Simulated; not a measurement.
# What other settings do to the phonons of (ZnS)1(CuCl)3 [001] superlattice, started as zinc blende

Wanted: the effect of changed and faulty phonon settings on (ZnS)1(CuCl)3 [001] superlattice, started as zinc blende.

Calculated with an electronic-structure code; DFT PBE, scalar-relativistic, plane waves, PAW.

The structure was built from a prototype and need not be the compound's stable phase.

### 1. The starting structure

The structure is orthorhombic, space group Pmm2 (No. 25). The conventional cell has a = 3.859 Å, b = 3.945 Å, c = 10.696 Å, α = 90.00°, β = 90.00°, γ = 90.00°. Cl has 4 Cu at 2.29 to 2.53 Å nearest. Nearest to Cl lie 4 Cu at 2.30 to 2.44 Å. Cl has 2 Cu at 2.42 Å and 2 Zn at 2.53 Å nearest. Cu has 2 S at 2.22 Å and 2 Cl at 2.53 Å nearest. Nearest to Cu lie 4 Cl at 2.29 to 2.44 Å. Cu has 4 Cl at 2.30 to 2.42 Å nearest. Farther neighbours and most contacts between anions are not listed.

### 2. Zone-centre response

The cell comes from relaxations at this level that are not shown. The zone centre is the only wavevector solved here; it holds the modes that light can see, as far as symmetry allows. No field response is asked.

input.yaml

```yaml
crystal:
  lattice:
    - [2.7288545125, 2.7288545125, 0.0]
    - [-2.7893187046, 2.7893187046, 0.0]
    - [0.0, 0.0, 10.6961271241]
  atoms:
    - { symbol: Cl, position: [1.0, 0.5, 0.3814949974] }
    - { symbol: Cl, position: [0.5, 0.0, 0.6289004505] }
    - { symbol: Cl, position: [1.0, 0.5, 0.8754734308] }
    - { symbol: Cu, position: [0.5, 0.5, 0.2289721187] }
    - { symbol: Cu, position: [0.0, 0.0, 0.4898077676] }
    - { symbol: Cu, position: [0.5, 0.5, 0.7394657559] }
    - { symbol: S, position: [0.5, 0.0, 0.1327103278] }
    - { symbol: Zn, position: [0.0, 0.0, 0.0231751514] }
kpoints:
  mp_grid: { grid: [8, 8, 4] }
hamiltonian:
  xc: pbe
scf:
  occupations: { method: fixed }
output:
  eigenvalues: true
phonons:
  method: dfpt
```

Launch:

```bash
> dft run input.yaml --threads 8 --pin off --max-ram 14336MiB --backend cpu --events-out ev --progress --plain --runs-dir out
```

Numbers of over 12 decimals in the logs are rounded to 6 here.

The log of the run:

```text
zone centre: on kpoints.mp_grid the ground state, and the responses unless they are solved on pairs of k-points, stand on 102 of the mesh's 256 k-points, reduced under 2 symmetry operations, with k and −k counted as one. Each operation leaves every solved displacement unchanged or reverses it
Engine: dft, x86_64-unknown-linux-gnu
Pseudopotentials: kind: paw
Pseudopotential: Cl, paw, valence charge 7, recommended cutoff 420 eV (normal), Cl.paw
Pseudopotential: Cu, paw, valence charge 19, recommended cutoff 420 eV (normal), Cu.paw
Pseudopotential: S, paw, valence charge 6, recommended cutoff 420 eV (normal), S.paw
Pseudopotential: Zn, paw, valence charge 12, recommended cutoff 420 eV (normal), Zn.paw
Functional definition: PBE
  parameter kappa = 0.804
  parameter beta = 0.066725
  exchange = pbe_x(kappa = kappa, mu = beta*pi^2/3)
  correlation = pbe_c(beta = beta)
Crystal: 8 atoms, lattice volume = 162.830 Å³
Basis set: ecut = 420 eV, 3179 PW (Γ), exchange–correlation on 54×54×144 points (8 copies of the dense FFT grid, shifted against one another)
Bands: 58, of which v1, the nominal top of the filled ones, is band 48 counted from 1 (47 counted from 0)
Symmetry: 4 space group operations
k-points: 102 of 256 (irreducible under 2 space group operations, time reversal used)
Non-local potential: Cl, projectors of the file, l = 0: 2, l = 1: 2, l = 2: 2
Non-local potential: Cu, projectors of the file, l = 0: 3, l = 1: 2, l = 2: 3, l = 3: 1
Non-local potential: S, projectors of the file, l = 0: 2, l = 1: 2, l = 2: 2
Non-local potential: Zn, projectors of the file, l = 0: 2, l = 1: 2, l = 2: 3, l = 3: 1
PAW form: soft (Blöchl's): semilocal exchange-correlation on the pseudo side does not see the compensation charge
PAW one-centre angular grid: Cl, 110 points (default); XC on 64 Gauss nodes
PAW one-centre angular grid: Cu, 590 points (default); XC on 64 Gauss nodes
PAW one-centre angular grid: S, 110 points (default); XC on 64 Gauss nodes
PAW one-centre angular grid: Zn, 590 points (default); XC on 64 Gauss nodes
Initial density: superposition of atomic densities (neutral atoms: chi_scale 0, normalization atom), corrected by the library's trained network
Initial wavefunctions: pseudopotential atomic-orbital guess
Functional: x = pbe(κ = 0.804, μ = 0.219515), c = pbe(β = 0.066725)
SCF iter   1: F=—  HF=-27339.002013 eV  |F-HF|=—  |Δ(HF+E_count)|=         —  Δρ=1.66e-3  dr2=1.50e-2  ethr=1.77e-3  ⟨swp⟩=4.8  Hψ=19458  notcnv=0  defer=810
preconditioner: auto → Resta (q_TF=auto, 2.498 Å⁻¹)  ε∞=7.6  [insulator: Δε(μ)=0.450 eV  Ē_g=9.621 eV  n_scr=48 (ndim 8)  ℏωp=24.7 eV  f_vac=0.120  ε∞_Penn≈7.6]
SCF iter   2: F=—  HF=-27339.000553 eV  |F-HF|=—  |Δ(HF+E_count)|=   1.46e-3  Δρ=1.02e-3  dr2=4.55e-3  ethr=1.57e-5  ⟨swp⟩=2.1  Hψ=10642  notcnv=0  defer=816
SCF iter   3: F=—  HF=-27339.000508 eV  |F-HF|=—  |Δ(HF+E_count)|=   4.49e-5  Δρ=1.65e-3  dr2=3.97e-3  ethr=4.74e-6  ⟨swp⟩=2.0  Hψ=10418  notcnv=0  defer=816
SCF iter   4: F=—  HF=-27338.999606 eV  |F-HF|=—  |Δ(HF+E_count)|=   9.02e-4  Δρ=3.27e-4  dr2=3.51e-4  ethr=4.14e-6  ⟨swp⟩=2.0  Hψ=9702  notcnv=0  defer=816
SCF iter   5: F=—  HF=-27338.999570 eV  |F-HF|=—  |Δ(HF+E_count)|=   3.62e-5  Δρ=1.63e-4  dr2=4.03e-5  ethr=3.65e-7  ⟨swp⟩=2.0  Hψ=8094  notcnv=0  defer=725
SCF iter   6: F=—  HF=-27338.999577 eV  |F-HF|=—  |Δ(HF+E_count)|=   7.59e-6  Δρ=1.95e-4  dr2=4.04e-5  ethr=4.20e-8  ⟨swp⟩=2.0  Hψ=10416  notcnv=0  defer=430
SCF iter   7: F=—  HF=-27338.999571 eV  |F-HF|=—  |Δ(HF+E_count)|=   6.11e-6  Δρ=5.19e-5  dr2=4.10e-6  ethr=4.20e-8  ⟨swp⟩=2.0  Hψ=10005  notcnv=0  defer=400
SCF iter   8: F=—  HF=-27338.999584 eV  |F-HF|=—  |Δ(HF+E_count)|=   1.28e-5  Δρ=3.78e-5  dr2=1.39e-6  ethr=4.27e-9  ⟨swp⟩=2.0  Hψ=8935  notcnv=0  defer=399
SCF iter   9: F=—  HF=-27338.999584 eV  |F-HF|=—  |Δ(HF+E_count)|=   2.30e-7  Δρ=2.17e-5  dr2=5.28e-7  ethr=1.45e-9  ⟨swp⟩=2.0  Hψ=10247  notcnv=0  defer=399
SCF iter  10: F=—  HF=-27338.999584 eV  |F-HF|=—  |Δ(HF+E_count)|=   7.41e-8  Δρ=9.08e-6  dr2=1.04e-7  ethr=5.50e-10  ⟨swp⟩=2.0  Hψ=10095  notcnv=0  defer=399
SCF iter  11: F=—  HF=-27338.999584 eV  |F-HF|=—  |Δ(HF+E_count)|=  6.26e-10  Δρ=3.39e-6  dr2=2.14e-8  ethr=1.08e-10  ⟨swp⟩=2.0  Hψ=8784  notcnv=0  defer=399
SCF iter  12: F=—  HF=-27338.999584 eV  |F-HF|=—  |Δ(HF+E_count)|=   1.98e-8  Δρ=3.30e-6  dr2=1.39e-8  ethr=2.23e-11  ⟨swp⟩=2.0  Hψ=10211  notcnv=0  defer=399
SCF iter  13: F=—  HF=-27338.999584 eV  |F-HF|=—  |Δ(HF+E_count)|=   4.02e-9  Δρ=2.90e-6  dr2=1.03e-8  ethr=1.44e-11  ⟨swp⟩=2.0  Hψ=10209  notcnv=0  defer=399
SCF iter  14: F=—  HF=-27338.999584 eV  |F-HF|=—  |Δ(HF+E_count)|=  3.97e-10  Δρ=1.09e-6  dr2=1.78e-9  ethr=1.08e-11  ⟨swp⟩=2.0  Hψ=6569  notcnv=0  defer=399
SCF iter  15: F=—  HF=-27338.999584 eV  |F-HF|=—  |Δ(HF+E_count)|=  3.49e-10  Δρ=7.07e-7  dr2=5.55e-10  ethr=1.86e-12  ⟨swp⟩=2.0  Hψ=8152  notcnv=0  defer=399
SCF iter  16: F=-27338.999584 eV  HF=-27338.999584 eV  |F-HF|=1.82e-11  |Δ(HF+E_count)|=  6.18e-11  Δρ=2.31e-7  dr2=8.29e-11  ethr=1.00e-12  ⟨swp⟩=12.7  Hψ=38193  notcnv=0
SCF 1 converged in 16 iterations: F = -27338.999584 eV  dr2 = 8.29e-11
  greatest PAW one-centre occupation: 1.000 electrons in one spin orbital (limit 2), on the Cu atom at site 5 (counted from 0), in its partial waves of l = 0
DFPT response loops at Γ: preconditioner auto → Resta (q_TF=auto, 2.498 Å⁻¹)  ε∞=11.8 (no band partly filled); β = 1.00, the filter's whole step (`scf.mixing.beta` (0.50) is not read by the response loops at its default; to damp them type it under 1.00, their step now; it binds the ground state too); Broyden in place of MSR1
SCF converged after 16 iterations
Free energy (F): -27338.999584 eV
Harris-Foulkes:  -27338.999584 eV  (|F-HF|=1.82e-11)
Internal energy: -27338.999584 eV  (E = F + TS)
E sigma→0 (E₀):  -27338.999584 eV
Fermi energy:    7.040216 eV
--- Per-component energies (eV) ---
  E_band       = -1588.509061
  E_kinetic    = 1622.429598
  E_local      = -20273.953587  (includes V_loc(G=0)·N_el)
  E_nonlocal   = 1947.165202
  E_hartree    = 8892.157301
  E_xc         = -815.961760
  E_vxc        = -841.060287  (∫ρ·V_xc dr)
  E_paw        = -9437.871453  (= ΣΔE_a)
  E_vpaw       = -1827.404825  (= ΣTr[D̂ρ^β])
  E_aug_tail   = 0.000765  (compensation charges beyond the density's cutoff)
  E_ewald      = -9272.965651
  E_smearing   = -0.000000  (= −TS)
  E_closure    = -0.000000  (closes the sum)
  Σ components = -27338.999584   (vs F -27338.999584, Δ=0.00e0)
--- Band table (eV; the first three rows and the last of 102) ---
  k-point 0: bands = [... 44 lower, 6.5060, 6.6499, 6.7979, 7.0402, 7.4742, 9.4323, 9.7960, 10.2146, ... 6 higher]
  k-point 1: bands = [... 44 lower, 6.5445, 6.6300, 6.6862, 7.0171, 7.7546, 9.1270, 9.7879, 10.2952, ... 6 higher]
  k-point 2: bands = [... 44 lower, 6.5842, 6.6005, 6.6071, 6.9908, 8.1410, 8.7077, 9.7976, 10.3866, ... 6 higher]
  k-point 101: bands = [... 44 lower, 5.8078, 5.9040, 6.1243, 6.1536, 9.4498, 10.0490, 10.9348, 10.9652, ... 6 higher]
--- Phonons (Γ-DFPT): 16 representative perturbations + reference, on 102 of 256 k-points (Σ response iterations 57) ---
  k mesh reduced under 2 symmetry operations, with k and −k counted as one. Each operation leaves every solved displacement unchanged or reverses it
  ASR residual: 1.543e-4 → 0.000e0 eV/Å²; symmetrization residual: 4.504e-6 eV/Å²
  ASR residual per site (eV/Å²): 3.90e-5 4.08e-5 5.16e-5 1.07e-4 1.54e-4 1.10e-4 1.31e-4 1.77e-5
  Γ frequencies (cm⁻¹): 0.00 0.00 0.00 15.56 26.07 34.04 43.02 46.77 51.79 86.23 88.92 91.16 120.19 121.71 123.23 148.08 156.00 197.95 215.04 219.83 242.08 292.18 323.35 366.53
  non-analytic LO–TO correction: not included (Born effective charges unavailable; polar crystals: no LO–TO splitting at Γ)
```

It took 4.2 min on 8 threads of Intel Xeon Platinum 8259CL at 2.50GHz (Skylake/Cascade Lake), shared host; peak memory 3.3 GiB.

This run has no spin polarisation, although Cu can carry a moment.

Numbers from this step:

- gap on the k-mesh: 0.4340 eV
- volume per atom: 20.35 Å³
- sum-rule residual before enforcement: 1.54e-4 eV/Å²
- point group: mm2
- highest optical mode at the zone centre (no LO-TO term): 366.5 cm⁻¹
- lowest optical zone-centre mode: 15.56 cm⁻¹

Without the LO-TO term. Patterns of degenerate modes are one choice out of their space. Modes at Γ, with each element's share of the kinetic energy:

```
mode  frequency (cm⁻¹)  symmetry  Cl %  Cu %  S %  Zn %
   1               0.0  acoustic    27    48    8    17
   2               0.0  acoustic    27    48    8    17
   3               0.0  acoustic    27    48    8    17
   4              15.6        B1     5    95    0     0
   5              26.1        B1     4    95    0     1
   6              34.0        B2     5    15    1    78
   7              43.0        B1    15    49   11    25
   8              46.8        B2    19    76    4     1
   9              51.8        B2    13    73   14     0
  10              86.2        A1     5    76    7    12
  11              88.9        B1    60     3    9    29
  12              91.2        A1     9    87    0     3
  13             120.2        A1    38    56    1     5
  14             121.7        B2    84    11    1     4
  15             123.2        B1    95     5    0     0
  16             148.1        A1    44    20    1    35
  17             156.0        B1    94     5    0     1
  18             197.9        A1    83    10    3     4
  19             215.0        B2    72    27    0     0
  20             219.8        A1    91     1    0     8
  21             242.1        B2    78    22    0     0
  22             292.2        A1     3     2   78    16
  23             323.4        B2     1    27   72     0
  24             366.5        B1     0     0   72    28
```

Displacements in mode 4 (15.6 cm⁻¹), the largest set to 1:
```
Cl1  0.04  0.04  0.00
Cl2  0.40  0.40  0.00
Cl3 -0.04 -0.04  0.00
Cu4 -0.84 -0.84  0.00
Cu5  1.00  1.00  0.00
Cu6 -0.39 -0.39  0.00
S7   0.00  0.00  0.00
Zn8  0.01  0.01  0.00
```

Displacements in mode 18 (197.9 cm⁻¹), the largest set to 1:
```
Cl1  0.00  0.00  1.00
Cl2  0.00  0.00 -0.40
Cl3  0.00  0.00 -0.82
Cu4  0.00  0.00 -0.24
Cu5  0.00  0.00 -0.19
Cu6  0.00  0.00  0.17
S7   0.00  0.00  0.28
Zn8  0.00  0.00  0.22
```

Before it was imposed, the acoustic sum rule was missed by 1.5e-4 eV/Å². Small misses are needed for a sound result but don't prove that mesh and cutoff are converged. The lowest optical mode is real, 15.6 cm⁻¹.

### 3. Test: a typed displacement of 0.3 Å

The change under test: a typed displacement of 0.3 Å. A short step drowns in force noise and a long one picks up anharmonic terms. Against the base run the input also has finite displacements, to which this key belongs, in place of linear response, in the unit cell and a cap on SCF iterations.

input.yaml, as its differences from that of step 2:

```diff
@@ -20,2 +20,3 @@
   occupations: { method: fixed }
+  max_iter: 80
 output:
@@ -23,2 +24,4 @@
 phonons:
-  method: dfpt
+  method: fd
+  supercell: [1, 1, 1]
+  amplitude: 0.3
```

The log of the run:

```text
Engine: dft, x86_64-unknown-linux-gnu
Pseudopotentials: kind: paw
Pseudopotential: Cl, paw, valence charge 7, recommended cutoff 420 eV (normal), Cl.paw
Pseudopotential: Cu, paw, valence charge 19, recommended cutoff 420 eV (normal), Cu.paw
Pseudopotential: S, paw, valence charge 6, recommended cutoff 420 eV (normal), S.paw
Pseudopotential: Zn, paw, valence charge 12, recommended cutoff 420 eV (normal), Zn.paw
Functional definition: PBE
  parameter kappa = 0.804
  parameter beta = 0.066725
  exchange = pbe_x(kappa = kappa, mu = beta*pi^2/3)
  correlation = pbe_c(beta = beta)
Crystal: 8 atoms, lattice volume = 162.830 Å³
Basis set: ecut = 420 eV, 3179 PW (Γ), exchange–correlation on 54×54×144 points (8 copies of the dense FFT grid, shifted against one another)
Bands: 58, of which v1, the nominal top of the filled ones, is band 48 counted from 1 (47 counted from 0)
Symmetry: 4 space group operations
k-points: 75 of 256 (time reversal used)
Non-local potential: Cl, projectors of the file, l = 0: 2, l = 1: 2, l = 2: 2
Non-local potential: Cu, projectors of the file, l = 0: 3, l = 1: 2, l = 2: 3, l = 3: 1
Non-local potential: S, projectors of the file, l = 0: 2, l = 1: 2, l = 2: 2
Non-local potential: Zn, projectors of the file, l = 0: 2, l = 1: 2, l = 2: 3, l = 3: 1
PAW form: soft (Blöchl's): semilocal exchange-correlation on the pseudo side does not see the compensation charge
PAW one-centre angular grid: Cl, 110 points (default); XC on 64 Gauss nodes
PAW one-centre angular grid: Cu, 590 points (default); XC on 64 Gauss nodes
PAW one-centre angular grid: S, 110 points (default); XC on 64 Gauss nodes
PAW one-centre angular grid: Zn, 590 points (default); XC on 64 Gauss nodes
Initial density: superposition of atomic densities (neutral atoms: chi_scale 0, normalization atom), corrected by the library's trained network
Initial wavefunctions: pseudopotential atomic-orbital guess
Functional: x = pbe(κ = 0.804, μ = 0.219515), c = pbe(β = 0.066725)
SCF iter   1: F=—  HF=-27339.002031 eV  |F-HF|=—  |Δ(HF+E_count)|=         —  Δρ=1.66e-3  dr2=1.50e-2  ethr=1.77e-3  ⟨swp⟩=4.8  Hψ=14302  notcnv=0  defer=597
preconditioner: auto → Resta (q_TF=auto, 2.498 Å⁻¹)  ε∞=7.6  [insulator: Δε(μ)=0.450 eV  Ē_g=9.621 eV  n_scr=48 (ndim 8)  ℏωp=24.7 eV  f_vac=0.120  ε∞_Penn≈7.6]
SCF iter   2: F=—  HF=-27339.000590 eV  |F-HF|=—  |Δ(HF+E_count)|=   1.44e-3  Δρ=1.02e-3  dr2=4.55e-3  ethr=1.56e-5  ⟨swp⟩=2.1  Hψ=7823  notcnv=0  defer=600
SCF iter   3: F=—  HF=-27339.000541 eV  |F-HF|=—  |Δ(HF+E_count)|=   4.84e-5  Δρ=1.65e-3  dr2=3.97e-3  ethr=4.74e-6  ⟨swp⟩=2.0  Hψ=7655  notcnv=0  defer=600
SCF iter   4: F=—  HF=-27338.999637 eV  |F-HF|=—  |Δ(HF+E_count)|=   9.04e-4  Δρ=3.28e-4  dr2=3.51e-4  ethr=4.14e-6  ⟨swp⟩=2.0  Hψ=7129  notcnv=0  defer=600
SCF iter   5: F=—  HF=-27338.999601 eV  |F-HF|=—  |Δ(HF+E_count)|=   3.68e-5  Δρ=1.63e-4  dr2=4.03e-5  ethr=3.65e-7  ⟨swp⟩=2.0  Hψ=5983  notcnv=0  defer=525
SCF iter   6: F=—  HF=-27338.999576 eV  |F-HF|=—  |Δ(HF+E_count)|=   2.47e-5  Δρ=1.94e-4  dr2=4.00e-5  ethr=4.19e-8  ⟨swp⟩=2.0  Hψ=7654  notcnv=0  defer=319
SCF iter   7: F=—  HF=-27338.999571 eV  |F-HF|=—  |Δ(HF+E_count)|=   4.43e-6  Δρ=5.94e-5  dr2=4.53e-6  ethr=4.17e-8  ⟨swp⟩=2.0  Hψ=7611  notcnv=0  defer=300
SCF iter   8: F=—  HF=-27338.999584 eV  |F-HF|=—  |Δ(HF+E_count)|=   1.26e-5  Δρ=4.34e-5  dr2=1.77e-6  ethr=4.72e-9  ⟨swp⟩=2.0  Hψ=7521  notcnv=0  defer=299
SCF iter   9: F=—  HF=-27338.999584 eV  |F-HF|=—  |Δ(HF+E_count)|=   1.99e-8  Δρ=2.22e-5  dr2=5.49e-7  ethr=1.85e-9  ⟨swp⟩=2.0  Hψ=7482  notcnv=0  defer=299
SCF iter  10: F=—  HF=-27338.999584 eV  |F-HF|=—  |Δ(HF+E_count)|=   7.50e-8  Δρ=1.02e-5  dr2=1.26e-7  ethr=5.72e-10  ⟨swp⟩=2.0  Hψ=7426  notcnv=0  defer=299
[...]
SCF 1 converged in 15 iterations: F = -27338.999584 eV  dr2 = 4.91e-10
[...]
WARN: the harmonic batch is taken at displacements of 0.0375 Å and a dr2 threshold of 1.0e-9 eV from here on, in place of the typed 0.3 Å and 1.0e-9 eV, a step that its levels, its solves or its constants may not bear out (scf.occupations.method, Limitations)
[...]
SCF 2 converged in 15 iterations: F = -27338.999584 eV  dr2 = 4.91e-10
Symmetry: 1 space group operations
k-points: 132 of 256 (time reversal used)
[...]
SCF 3 converged in 13 iterations: F = -27338.995493 eV  dr2 = 3.92e-11
[...]
SCF 4 converged in 12 iterations: F = -27338.995702 eV  dr2 = 9.02e-11
[...]
SCF 5 converged in 13 iterations: F = -27338.998247 eV  dr2 = 1.45e-11
[...]
SCF 6 converged in 13 iterations: F = -27338.998119 eV  dr2 = 2.28e-11
[...]
SCF 7 converged in 13 iterations: F = -27338.996992 eV  dr2 = 6.49e-11
[...]
SCF 8 converged in 13 iterations: F = -27338.997116 eV  dr2 = 6.90e-11
[...]
SCF 9 converged in 14 iterations: F = -27338.997600 eV  dr2 = 6.04e-11
[...]
SCF 10 converged in 14 iterations: F = -27338.997601 eV  dr2 = 8.09e-11
[...]
SCF 11 converged in 13 iterations: F = -27338.992897 eV  dr2 = 2.88e-11
[...]
SCF 12 converged in 13 iterations: F = -27338.992860 eV  dr2 = 3.01e-11
```

Wall time 4 min (8 threads); peak memory 1.4 GiB.

The run was cut off at its time limit.

The program's message: “Warning: RAYON”

The fault put into the input: a displacement far too long.

[end of part 1 of 2]

[Logs are printed without paths, hosts, clocks, repeated set-up lines and the standing remarks that a program may print on its own settings, such as how far it seeks lower states.]

[Hosts, paths, dates, database ids (printed as entryN), source tags and the programs' standing remarks are cut or masked in the printed files.]
